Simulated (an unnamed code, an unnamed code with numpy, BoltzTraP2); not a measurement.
# Band extrema and thermoelectric coefficients of GeBr2 (invented, CdI2 type), part 2 of 3

How do electrons and holes move in GeBr2 (invented, CdI2 type)? Find the band edges, their curvature and the transport coefficients against doping.

unnamed code; DFT LDA, scalar-relativistic, plane waves, PAW.

So far, gap on the ground-state mesh (eV): step 2 (a first look on a coarse mesh) 1.88; step 3 (rough relaxation) 1.88; step 4 (relaxing the structure) 1.85; step 5 (tight relaxation) 1.85. The relaxed cell has a = 3.921, c = 6.112 Å (conventional setting).

### Step 6. Bands over the whole zone

A mesh of 18×18×10 points at fixed density shows where the extrema lie and feeds the interpolation.

input.yaml

```yaml
crystal:
  lattice:
    - [3.9212086955, 2.976e-07, 0.0]
    - [-1.9606046054, 3.3958661951, 0.0]
    - [0.0, 0.0, 6.111582158]
  atoms:
    - { symbol: Ge, position: [0.0, 0.0, 0.0] }
    - { symbol: Br, position: [0.3333333333, 0.6666666667, 0.2611577138] }
    - { symbol: Br, position: [0.6666666667, 0.3333333333, 0.7388422862] }
kpoints:
  mp_grid: { grid: [9, 9, 6] }
  band_path:
    path:
      - [[0.0, 0.0, 0.0], [0.5, 0.0, 0.0], [0.33333333, 0.33333333, 0.0], [0.0, 0.0, 0.0], [0.0, 0.0, 0.5], [0.5, 0.0, 0.5], [0.33333333, 0.33333333, 0.5], [0.0, 0.0, 0.5]]
      - [[0.5, 0.0, 0.5], [0.5, 0.0, 0.0]]
      - [[0.33333333, 0.33333333, 0.5], [0.33333333, 0.33333333, 0.0]]
    npoints: 8
hamiltonian:
  xc: lda
scf:
  occupations: { method: gaussian, width: 0.01 }
  n_extra_bands: 9
output:
  eigenvalues: true
  boltztrap: { nscf_kmesh: [18, 18, 10] }
checkpoint:
  read: start.run
  write: ck
  compress: false
  write_wavefunctions: false
  write_every: 100000
```

The run is started by

```console
dft run input.yaml --threads 2 --pin off --max-ram 5120MiB --backend cpu --events-out ev --progress --plain --runs-dir out
```

Numbers of over 12 decimals in the logs are rounded to 6 here.

The program printed:

```text
[...]
Crystal: 3 atoms, lattice volume = 81.381 Å³
Basis set: ecut = 420 eV, 1617 PW (Γ)
Bands: 23, of which v1, the nominal top of the filled ones, is band 14 counted from 1 (13 counted from 0)
Symmetry: 12 space group operations
[...]
k-points: 62 of 486
[...]
Stability of the state it starts from, as read at its close in the unpolarized treatment: not read negative (Ritz values of 1 − χ₀K, real part plus size of imaginary part, from 0.99 to 4.5, by its mixing steps under the symmetry group of the SCF that read it)
[...]
SCF iter   3: F=-9605.033413 eV  HF=-9605.033413 eV  |F-HF|=1.49e-9  |Δ(HF+E_count)|=   2.34e-9  Δρ=1.51e-6  dr2=6.40e-10  ethr=8.04e-12  ⟨swp⟩=1.0  Hψ=3452  notcnv=0
SCF 1 converged in 3 iterations: F = -9605.033413 eV  dr2 = 6.40e-10
[...]
NSCF: frozen V_eff on 75 k-points
[...]
SCF converged after 3 iterations
Free energy (F): -9605.033413 eV
[...]
Internal energy: -9605.033413 eV  (E = F + TS)
E sigma→0 (E₀):  -9605.033413 eV
Fermi energy:    5.305815 eV
[...]
--- Band table (eV; the first three rows and the last of 62) ---
  k-point 0: bands = [... 10 lower, 2.6600, 2.6600, 2.9397, 2.9846, 6.5779, 7.7629, 7.7629, 11.7245, ... 5 higher]
  k-point 1: bands = [... 10 lower, 2.5807, 2.7331, 2.7331, 3.6398, 6.5015, 7.7093, 7.7093, 11.8332, ... 5 higher]
  k-point 2: bands = [... 10 lower, 2.5349, 2.7999, 2.7999, 4.1646, 6.3316, 7.6059, 7.6059, 11.7328, ... 5 higher]
  k-point 61: bands = [... 10 lower, 0.4352, 2.7750, 2.7750, 4.3415, 7.7316, 7.7316, 8.7429, 12.3117, ... 5 higher]
```

Wall time 13 s (2 threads of Arm Neoverse V2, shared host); peak memory 0.5 GiB; 25 s of CPU time.

The electronic bands at the labelled points (eV, zero at the Fermi level of the run; v1 is the highest filled band, c1 the lowest empty one):

| point | v4 | v3 | v2 | v1 | c1 | c2 | c3 | c4 |
| --- | --- | --- | --- | --- | --- | --- | --- | --- |
| Γ | -2.65 | -2.65 | -2.37 | -2.32 | 1.27 | 2.46 | 2.46 | 6.42 |
| halfway | -3.57 | -2.46 | -2.41 | -1.17 | 1.72 | 2.80 | 2.89 | 5.44 |
| M | -4.04 | -3.38 | -2.52 | -1.57 | 1.78 | 2.90 | 4.03 | 4.37 |
| halfway | -4.36 | -3.35 | -3.20 | -1.58 | 2.70 | 3.14 | 3.96 | 5.03 |
| K | -4.44 | -3.54 | -3.54 | -1.73 | 3.53 | 3.53 | 3.89 | 6.22 |
| halfway | -3.19 | -3.18 | -2.44 | -1.17 | 2.34 | 2.63 | 3.03 | 5.89 |
| Γ | -2.65 | -2.65 | -2.37 | -2.32 | 1.27 | 2.46 | 2.46 | 6.42 |
| halfway | -2.75 | -2.54 | -2.54 | -1.38 | 1.11 | 2.35 | 2.35 | 6.51 |
| A | -2.79 | -2.48 | -2.48 | -0.93 | 0.93 | 2.25 | 2.25 | 6.33 |
| halfway | -3.37 | -3.25 | -2.70 | -1.42 | 2.15 | 2.95 | 3.22 | 5.69 |
| L | -3.66 | -3.04 | -2.93 | -1.97 | 2.23 | 2.89 | 3.39 | 5.21 |
| halfway | -4.25 | -2.71 | -2.62 | -1.40 | 2.42 | 2.82 | 3.19 | 5.99 |
| H | -4.87 | -2.53 | -2.53 | -0.96 | 2.43 | 2.43 | 3.44 | 7.01 |
| halfway | -3.65 | -2.96 | -2.84 | -1.18 | 2.21 | 3.04 | 3.27 | 5.86 |
| A | -2.79 | -2.48 | -2.48 | -0.93 | 0.93 | 2.25 | 2.25 | 6.33 |
| jump to L | -3.66 | -3.04 | -2.93 | -1.97 | 2.23 | 2.89 | 3.39 | 5.21 |
| halfway | -3.94 | -2.93 | -2.71 | -1.95 | 2.08 | 3.14 | 3.37 | 4.79 |
| M | -4.04 | -3.38 | -2.52 | -1.57 | 1.78 | 2.90 | 4.03 | 4.37 |
| jump to H | -4.87 | -2.53 | -2.53 | -0.96 | 2.43 | 2.43 | 3.44 | 7.01 |
| halfway | -4.67 | -3.00 | -3.00 | -1.34 | 2.97 | 2.97 | 3.67 | 6.50 |
| K | -4.44 | -3.54 | -3.54 | -1.73 | 3.53 | 3.53 | 3.89 | 6.22 |

The electronic bands as a text plot (rows in eV, shown from -5.8 to 4.4 only):

```
    4.2 |       +++                                         +
    3.7 |     ++   +++++                                   +  +++
    3.3 |    +     ++ +++             ++++++ +++++++     ++  + ++
    2.9 |  +++++++++    ++++         ++ +++++    ++++    + ++ +
    2.5 |+++      +      ++++++++++++  +++ ++++++++  ++++    +
    2.0 | +      +        +++        ++   +        ++    +++
    1.6 |++++++++            +      +                ++     +
    1.2 |                     ++++ +                   +
    0.8 |                         +                     +
    0.3 |
   -0.1 |
   -0.5 |
   -0.9 |  *              **     ****         ****  *****    *
   -1.4 | * *******    ***  *   *    **      *    **        * **
   -1.8 |*         ****      * *       ******             **    *
   -2.2 |****             *****                          *
   -2.6 |*  ******      **  ************    ************* *****
   -3.1 |**   **  *    * *** * *   *********       ***** ***   *
   -3.5 |  **   ******* *   **  *    ******        ****     *   *
   -3.9 | * ******    **  ***    ****    ****     ** ********
   -4.3 |  * **********   **         *      **   *  *     ***   *
   -4.8 |   *      *******            *      *******         ****
   -5.2 |    *******                   *      *****         ****
   -5.6 |                               ******           ***
         Γ      M    K        Γ   A       L    H       A|L M|H  K
```

On this path the gap is direct, 1.85 eV, with the valence top at A and the conduction bottom at A.

### Step 7. Curvature at the band edges

The curvature is taken from levels at small steps around each extremum, in 13 directions and at two step lengths.

input.yaml, the sections that differ from step 6:

```yaml
kpoints:
  mp_grid: { grid: [9, 9, 6] }
output:
  eigenvalues: true
  eigenstates:
    kpoints:
      - [0.0, 0.0, -0.5]
      - [0.004992638, -0.002496319, -0.5]
      - [0.0, 0.004323751, -0.5]
      - [0.0, 0.0, -0.492218492]
      - [0.003530328, 0.001292189, -0.5]
      - [0.003530328, -0.004822518, -0.5]
      - [0.003530328, -0.001765164, -0.494497643]
      - [0.003530328, -0.001765164, -0.505502357]
      [... 204 more points cut here ...]
# crystal, hamiltonian, scf, checkpoint: as in step 6
```

The program printed:

```text
[...]
Crystal: 3 atoms, lattice volume = 81.381 Å³
Basis set: ecut = 420 eV, 1617 PW (Γ)
Bands: 23, of which v1, the nominal top of the filled ones, is band 14 counted from 1 (13 counted from 0)
Symmetry: 12 space group operations
[...]
k-points: 62 of 486
[...]
SCF iter   3: F=-9605.033413 eV  HF=-9605.033413 eV  |F-HF|=1.49e-9  |Δ(HF+E_count)|=   2.34e-9  Δρ=1.51e-6  dr2=6.40e-10  ethr=8.04e-12  ⟨swp⟩=1.0  Hψ=3452  notcnv=0
SCF 1 converged in 3 iterations: F = -9605.033413 eV  dr2 = 6.40e-10
[...]
SCF converged after 3 iterations
Free energy (F): -9605.033413 eV
[...]
Internal energy: -9605.033413 eV  (E = F + TS)
E sigma→0 (E₀):  -9605.033413 eV
Fermi energy:    5.305815 eV
[...]
--- Band table (eV; the first three rows and the last of 62) ---
  k-point 0: bands = [... 10 lower, 2.6600, 2.6600, 2.9397, 2.9846, 6.5779, 7.7629, 7.7629, 11.7245, ... 5 higher]
  k-point 1: bands = [... 10 lower, 2.5807, 2.7331, 2.7331, 3.6398, 6.5015, 7.7093, 7.7093, 11.8332, ... 5 higher]
  k-point 2: bands = [... 10 lower, 2.5349, 2.7999, 2.7999, 4.1646, 6.3316, 7.6059, 7.6059, 11.7328, ... 5 higher]
  k-point 61: bands = [... 10 lower, 0.4352, 2.7750, 2.7750, 4.3415, 7.7316, 7.7316, 8.7429, 12.3117, ... 5 higher]
```

The job ended after 8.8 s (2 threads; peak memory 0.42 GiB).

Numbers from this step:

| Property | Result |
| --- | --- |
| gap | 1.855 eV |
| least direct gap at the extrema | 1.855 eV |

Principal masses from central differences at 0.008 and 0.03 1/Å; none where several bands meet, where no mass tensor could be fitted or where the gap at the point is too small for a parabola. Band extrema:

| band | point | k1 | k2 | k3 | valleys in the zone | degeneracy | E - E_VBM (eV) | direct gap there (eV) | m1 (m_e) | m2 (m_e) | m3 (m_e) | DOS mass of one valley (m_e) | conductivity mass (m_e) | non-parabolicity (1/eV) |
| --- | --- | --- | --- | --- | --- | --- | --- | --- | --- | --- | --- | --- | --- | --- |
| conduction | A | 0 | 0 | -0.5 | 1 | 1 | 1.855 | 1.855 | 0.234 | 0.234 | 0.975 | 0.377 | 0.313 | - |
| conduction | M | 0 | -0.5 | 0 | 3 | 1 | 2.712 | 3.356 | - | - | - | - | - | - |
| valence | A | 0 | 0 | -0.5 | 1 | 1 | 0 | 1.855 | 0.491 | 4.23 | 4.23 | 2.06 | 1.19 | - |
| valence | H | 0.3333 | 0.3333 | -0.5 | 2 | 1 | -0.0369 | 3.39 | 0.542 | 0.796 | 0.796 | 0.7 | 0.688 | - |

Cartesian directions of the cell. Directional masses, by row:

| band | point | branch from the edge | offset from the edge (eV) | m along 100 (m_e) | m along 010 (m_e) | m along 001 (m_e) | m along 110 (m_e) | m along 101 (m_e) | m along 011 (m_e) | m along 111 (m_e) |
| --- | --- | --- | --- | --- | --- | --- | --- | --- | --- | --- |
| conduction | A | 1 | 0 | 0.234 | 0.234 | 0.977 | 0.234 | 0.377 | 0.377 | 0.313 |
| conduction | M | 1 | 0 | 0.225 | 7.67 | 0.627 | 0.436 | 0.33 | 2.32 | 0.563 |
| valence | A | 1 | 0 | 4.14 | 4.13 | 0.487 | 4.14 | 0.883 | 0.888 | 1.19 |
| valence | H | 1 | 0 | 0.794 | 0.794 | 0.541 | 0.794 | 0.646 | 0.647 | 0.688 |

The band alignment (eV, zero at the valence-band maximum):

|  | energy (eV) |
| --- | --- |
| conduction A | 1.85 |
| conduction M | 2.71 |
| valence A | 0.00 |
| valence H | -0.04 |

The refined gap is 1.855 eV, within a few meV of the value on the ground-state mesh.

### Step 8. Transport from the interpolated bands

Boltzmann transport with one relaxation time: doping only moves the chemical potential, and τ drops out of the Seebeck and Hall coefficients.

This step: DFT LDA, scalar-relativistic, plane waves, PAW (unnamed code with numpy post-processing).

Numbers from this step:

- hole density-of-states mass at 300 K: 2.77 m_e, all valleys
- electron density-of-states mass at 300 K: 0.398 m_e, all valleys; rough where light
- gap used: 1.855 eV

Rigid bands, constant relaxation time; rows that the mesh does not resolve are left out; y agrees with x. Transport, by row, the first 40 of 48 rows:

| T (K) | doping (cm^-3, + holes) | mu - E_VBM (eV) | S x (uV/K) | S z (uV/K) | sigma/tau x (1/(Ω m s)) | sigma/tau z (1/(Ω m s)) | kappa_e/tau x (W/(m K s)) | kappa_e/tau z (W/(m K s)) | S² sigma/tau x (W/(m K² s)) | S² sigma/tau z (W/(m K² s)) | R_H, B along z (cm³/C) | Lorenz number (1e-8 V²/K²) | conductivity mass (m_e) | minority/majority carriers | mean S with tau ~ 1/DOS (uV/K) |
| --- | --- | --- | --- | --- | --- | --- | --- | --- | --- | --- | --- | --- | --- | --- | --- |
| 300 | -1.00e21 | 2.415 | -19.4 | -52.1 | 5.99e19 | 4.79e18 | 4.48e14 | 4.86e13 | 2.26e10 | 1.30e10 | -0.00456 | 2.53 | 0.678 | 3.20e-42 | 12.3 |
| 300 | -3.00e20 | 2.169 | -39.1 | -13.9 | 2.43e19 | 3.14e18 | 1.76e14 | 2.11e13 | 3.72e10 | 6.05e8 | -0.0196 | 2.4 | 0.491 | 1.40e-37 | -4.6 |
| 300 | -1.00e20 | 2.027 | -62.6 | -49.8 | 9.54e18 | 1.72e18 | 6.65e13 | 1.13e13 | 3.74e10 | 4.28e9 | -0.0614 | 2.31 | 0.406 | 1.00e-34 | -26.5 |
| 300 | -3.00e19 | 1.932 | -117.1 | -108.1 | 3.15e18 | 6.42e17 | 2.00e13 | 3.84e12 | 4.32e10 | 7.51e9 | -0.207 | 2.11 | 0.366 | 1.40e-32 | -73.3 |
| 300 | -1.00e19 | 1.88 | -190.3 | -182 | 1.08e18 | 2.31e17 | 6.47e12 | 1.29e12 | 3.92e10 | 7.64e9 | -0.624 | 1.98 | 0.352 | 3.00e-31 | -140.1 |
| 300 | -3.00e18 | 1.84 | -284.8 | -276.7 | 3.29e17 | 7.14e16 | 1.90e12 | 3.83e11 | 2.67e10 | 5.46e9 | -2.09 | 1.91 | 0.347 | 4.80e-30 | -231 |
| 300 | -1.00e18 | 1.808 | -376.6 | -368.5 | 1.10e17 | 2.40e16 | 6.28e11 | 1.27e11 | 1.56e10 | 3.26e9 | -6.27 | 1.89 | 0.346 | 4.80e-29 | -321.5 |
| 300 | -1.00e17 | 1.748 | -573.6 | -565.6 | 1.10e16 | 2.41e15 | 6.26e10 | 1.27e10 | 3.63e9 | 7.72e8 | -62.7 | 1.88 | 0.345 | 5.10e-27 | -517.9 |
| 300 | 1.00e17 | 0.1824 | 906.4 | 846.5 | 2.20e15 | 3.37e15 | 1.32e10 | 1.97e10 | 1.81e9 | 2.41e9 | 57.5 | 1.97 | 1.09 | 5.10e-27 | 775.2 |
| 300 | 1.00e18 | 0.1228 | 708 | 648.2 | 2.20e16 | 3.37e16 | 1.32e11 | 1.97e11 | 1.11e10 | 1.42e10 | 5.75 | 1.97 | 1.09 | 5.10e-29 | 577.1 |
| 300 | 3.00e18 | 0.0943 | 613.3 | 553.8 | 6.62e16 | 1.01e17 | 3.96e11 | 5.89e11 | 2.49e10 | 3.10e10 | 1.91 | 1.97 | 1.09 | 5.60e-30 | 482.9 |
| 300 | 1.00e19 | 0.0628 | 509.6 | 451.1 | 2.22e17 | 3.35e17 | 1.32e12 | 1.95e12 | 5.76e10 | 6.82e10 | 0.572 | 1.97 | 1.09 | 5.00e-31 | 381 |
| 300 | 3.00e19 | 0.0334 | 415.2 | 359.1 | 6.74e17 | 9.96e17 | 3.99e12 | 5.76e12 | 1.16e11 | 1.28e11 | 0.189 | 1.95 | 1.08 | 5.30e-32 | 291.4 |
| 300 | 1.00e20 | -0.001 | 312.1 | 263.3 | 2.32e18 | 3.22e18 | 1.35e13 | 1.84e13 | 2.26e11 | 2.23e11 | 0.0551 | 1.92 | 1.07 | 4.20e-33 | 203.7 |
| 300 | 3.00e20 | -0.0375 | 219.4 | 183.3 | 7.39e18 | 9.10e18 | 4.26e13 | 5.09e13 | 3.56e11 | 3.06e11 | 0.0172 | 1.9 | 1.06 | 3.40e-34 | 141.3 |
| 300 | 1.00e21 | -0.0926 | 126.5 | 103.9 | 2.60e19 | 2.69e19 | 1.61e14 | 1.57e14 | 4.17e11 | 2.90e11 | 0.00428 | 2.02 | 1.07 | 1.20e-35 | 80.9 |
| 600 | -1.00e21 | 2.399 | -43.7 | -112.7 | 5.91e19 | 6.15e18 | 8.85e14 | 1.43e14 | 1.13e11 | 7.81e10 | -0.00445 | 2.56 | 0.68 | 3.30e-21 | 8 |
| 600 | -3.00e20 | 2.155 | -74.9 | -39.8 | 2.36e19 | 2.91e18 | 3.23e14 | 4.03e13 | 1.32e11 | 4.60e9 | -0.0195 | 2.28 | 0.506 | 1.20e-18 | -20.8 |
| 600 | -1.00e20 | 2.008 | -120.7 | -93.5 | 9.10e18 | 1.52e18 | 1.19e14 | 1.65e13 | 1.33e11 | 1.33e10 | -0.0612 | 2.15 | 0.429 | 6.40e-17 | -60.4 |
| 600 | -3.00e19 | 1.9 | -196.9 | -175.6 | 2.94e18 | 5.53e17 | 3.59e13 | 5.44e12 | 1.14e11 | 1.70e10 | -0.207 | 2 | 0.394 | 1.70e-15 | -134.5 |
| 600 | -1.00e19 | 1.828 | -281.9 | -262.4 | 1.01e18 | 1.96e17 | 1.19e13 | 1.85e12 | 8.00e10 | 1.35e10 | -0.623 | 1.93 | 0.383 | 2.10e-14 | -217.9 |
| 600 | -3.00e18 | 1.76 | -382 | -363 | 3.05e17 | 6.00e16 | 3.54e12 | 5.60e11 | 4.45e10 | 7.90e9 | -2.08 | 1.9 | 0.379 | 2.60e-13 | -317.2 |
| 600 | -1.00e18 | 1.702 | -475.6 | -456.8 | 1.02e17 | 2.01e16 | 1.18e12 | 1.87e11 | 2.30e10 | 4.20e9 | -6.24 | 1.9 | 0.378 | 2.40e-12 | -410.5 |
| 600 | -1.00e17 | 1.582 | -673.5 | -654.8 | 1.02e16 | 2.02e15 | 1.18e11 | 1.87e10 | 4.63e9 | 8.65e8 | -62.4 | 1.89 | 0.377 | 2.50e-10 | -608.3 |
| 600 | 1.00e17 | 0.4377 | 984.8 | 947.5 | 2.48e15 | 2.61e15 | 2.50e10 | 2.38e10 | 2.41e9 | 2.34e9 | 35 | 1.62 | 1.12 | 2.50e-10 | 905.3 |
| 600 | 1.00e18 | 0.3186 | 786.4 | 749.1 | 2.48e16 | 2.61e16 | 2.50e11 | 2.38e11 | 1.53e10 | 1.46e10 | 3.5 | 1.62 | 1.12 | 2.50e-12 | 706.9 |
| 600 | 3.00e18 | 0.2618 | 691.7 | 654.5 | 7.44e16 | 7.82e16 | 7.50e11 | 7.15e11 | 3.56e10 | 3.35e10 | 1.17 | 1.63 | 1.12 | 2.70e-13 | 612.3 |
| 600 | 1.00e19 | 0.1993 | 588 | 550.9 | 2.48e17 | 2.61e17 | 2.50e12 | 2.38e12 | 8.58e10 | 7.91e10 | 0.349 | 1.63 | 1.12 | 2.40e-14 | 508.9 |
| 600 | 3.00e19 | 0.142 | 493.4 | 456.6 | 7.45e17 | 7.79e17 | 7.51e12 | 7.13e12 | 1.81e11 | 1.62e11 | 0.116 | 1.63 | 1.12 | 2.70e-15 | 415.3 |
| 600 | 1.00e20 | 0.0779 | 390 | 354.2 | 2.49e18 | 2.57e18 | 2.52e13 | 2.36e13 | 3.79e11 | 3.23e11 | 0.0341 | 1.63 | 1.12 | 2.30e-16 | 314.9 |
| 600 | 3.00e20 | 0.016 | 296.3 | 263 | 7.53e18 | 7.52e18 | 7.64e13 | 6.95e13 | 6.61e11 | 5.20e11 | 0.0108 | 1.64 | 1.12 | 2.40e-17 | 228.3 |
| 600 | 1.00e21 | -0.0631 | 196.9 | 168.6 | 2.53e19 | 2.32e19 | 2.61e14 | 2.22e14 | 9.81e11 | 6.59e11 | 0.0026 | 1.68 | 1.15 | 1.50e-18 | 143.4 |
| 900 | -1.00e21 | 2.377 | -68.5 | -154.5 | 5.74e19 | 7.59e18 | 1.26e15 | 2.56e14 | 2.69e11 | 1.81e11 | -0.00436 | 2.52 | 0.691 | 4.90e-14 | 0.5 |
| 900 | -3.00e20 | 2.133 | -109 | -91.8 | 2.25e19 | 2.78e18 | 4.48e14 | 8.06e13 | 2.67e11 | 2.34e10 | -0.0193 | 2.27 | 0.531 | 3.80e-12 | -39.5 |
| 900 | -1.00e20 | 1.976 | -169 | -139 | 8.52e18 | 1.31e18 | 1.62e14 | 2.51e13 | 2.43e11 | 2.53e10 | -0.0609 | 2.11 | 0.461 | 8.80e-11 | -95.1 |
| 900 | -3.00e19 | 1.849 | -255.2 | -226.2 | 2.72e18 | 4.60e17 | 4.94e13 | 7.46e12 | 1.77e11 | 2.35e10 | -0.206 | 2 | 0.43 | 1.50e-9 | -180.7 |
| 900 | -1.00e19 | 1.752 | -344.1 | -315.8 | 9.24e17 | 1.61e17 | 1.65e13 | 2.48e12 | 1.09e11 | 1.60e10 | -0.62 | 1.97 | 0.421 | 1.60e-8 | -269.2 |
| 900 | -3.00e18 | 1.655 | -445.7 | -417.7 | 2.79e17 | 4.91e16 | 4.96e12 | 7.45e11 | 5.54e10 | 8.57e9 | -2.07 | 1.95 | 0.418 | 1.80e-7 | -370.6 |
| 900 | -1.00e18 | 1.569 | -539.7 | -511.8 | 9.32e16 | 1.65e16 | 1.65e12 | 2.48e11 | 2.72e10 | 4.31e9 | -6.22 | 1.95 | 0.417 | 1.70e-6 | -464.6 |
| 900 | -1.00e17 | 1.39 | -737.7 | -709.4 | 9.33e15 | 1.65e15 | 1.68e11 | 2.68e10 | 5.08e9 | 8.31e8 | -62.1 | 1.98 | 0.416 | 1.70e-4 | -662.7 |

Mean of the diagonal. The Seebeck coefficient by p-type doping:

| p-type doping (cm^-3) | 300 K (μV/K) | 600 K (μV/K) | 900 K (μV/K) |
| --- | --- | --- | --- |
| 1.0e17 | 886 | 972 | 1012 |
| 1.0e18 | 688 | 774 | 815 |
| 3.0e18 | 594 | 679 | 720 |
| 1.0e19 | 490 | 576 | 617 |
| 3.0e19 | 396 | 481 | 522 |
| 1.0e20 | 296 | 378 | 419 |
| 3.0e20 | 207 | 285 | 324 |
| 1.0e21 | 119 | 188 | 223 |

The density of states has structure finer than the step of the table below, so its rows give means over 0.2 eV, whole bins alone (the curve runs from -1.5 to 3.34 eV). Peaks (eV: height): -0.62: 3.41, -0.24: 3.64, 3.28: 3.96.

The density of states by energy, zero at the valence-band maximum; means over each step:

| energy (eV) | density of states (states/eV/cell) |
| --- | --- |
| -1.4 | 1.22 |
| -1.2 | 0.109 |
| -1.0 | 0.542 |
| -0.8 | 1.06 |
| -0.6 | 2.59 |
| -0.4 | 2.68 |
| -0.2 | 2.63 |
| 0.0 | 0.403 |
| 0.2 | 0 |
| 0.4 | 0 |
| 0.6 | 0 |
| 0.8 | 0 |
| 1.0 | 0 |
| 1.2 | 0 |
| 1.4 | 0 |
| 1.6 | 0 |
| 1.8 | 0.00435 |
| 2.0 | 0.0682 |
| 2.2 | 0.180 |
| 2.4 | 0.324 |
| 2.6 | 0.731 |
| 2.8 | 1.33 |
| 3.0 | 1.81 |
| 3.2 | 3.15 |

Settings: bands on 18×18×10 points, 1864 star functions (5 a point), sums on 96×96×55; no shift of the gap.

The thermal density-of-states mass of electrons, 0.40 mₑ, agrees with 0.38 mₑ from the curvature and the valley count.

(Part 2 of 3 ends here.)

[Launcher and loader lines and one remark on files are left out of these logs.]

[Logs are printed without paths, hosts, clocks, repeated set-up lines and the standing remarks that a program may print on its own settings, such as how far it seeks lower states.]

[Hosts, paths, dates, database ids (printed as entryN), source tags and the programs' standing remarks are cut or masked in the printed files.]
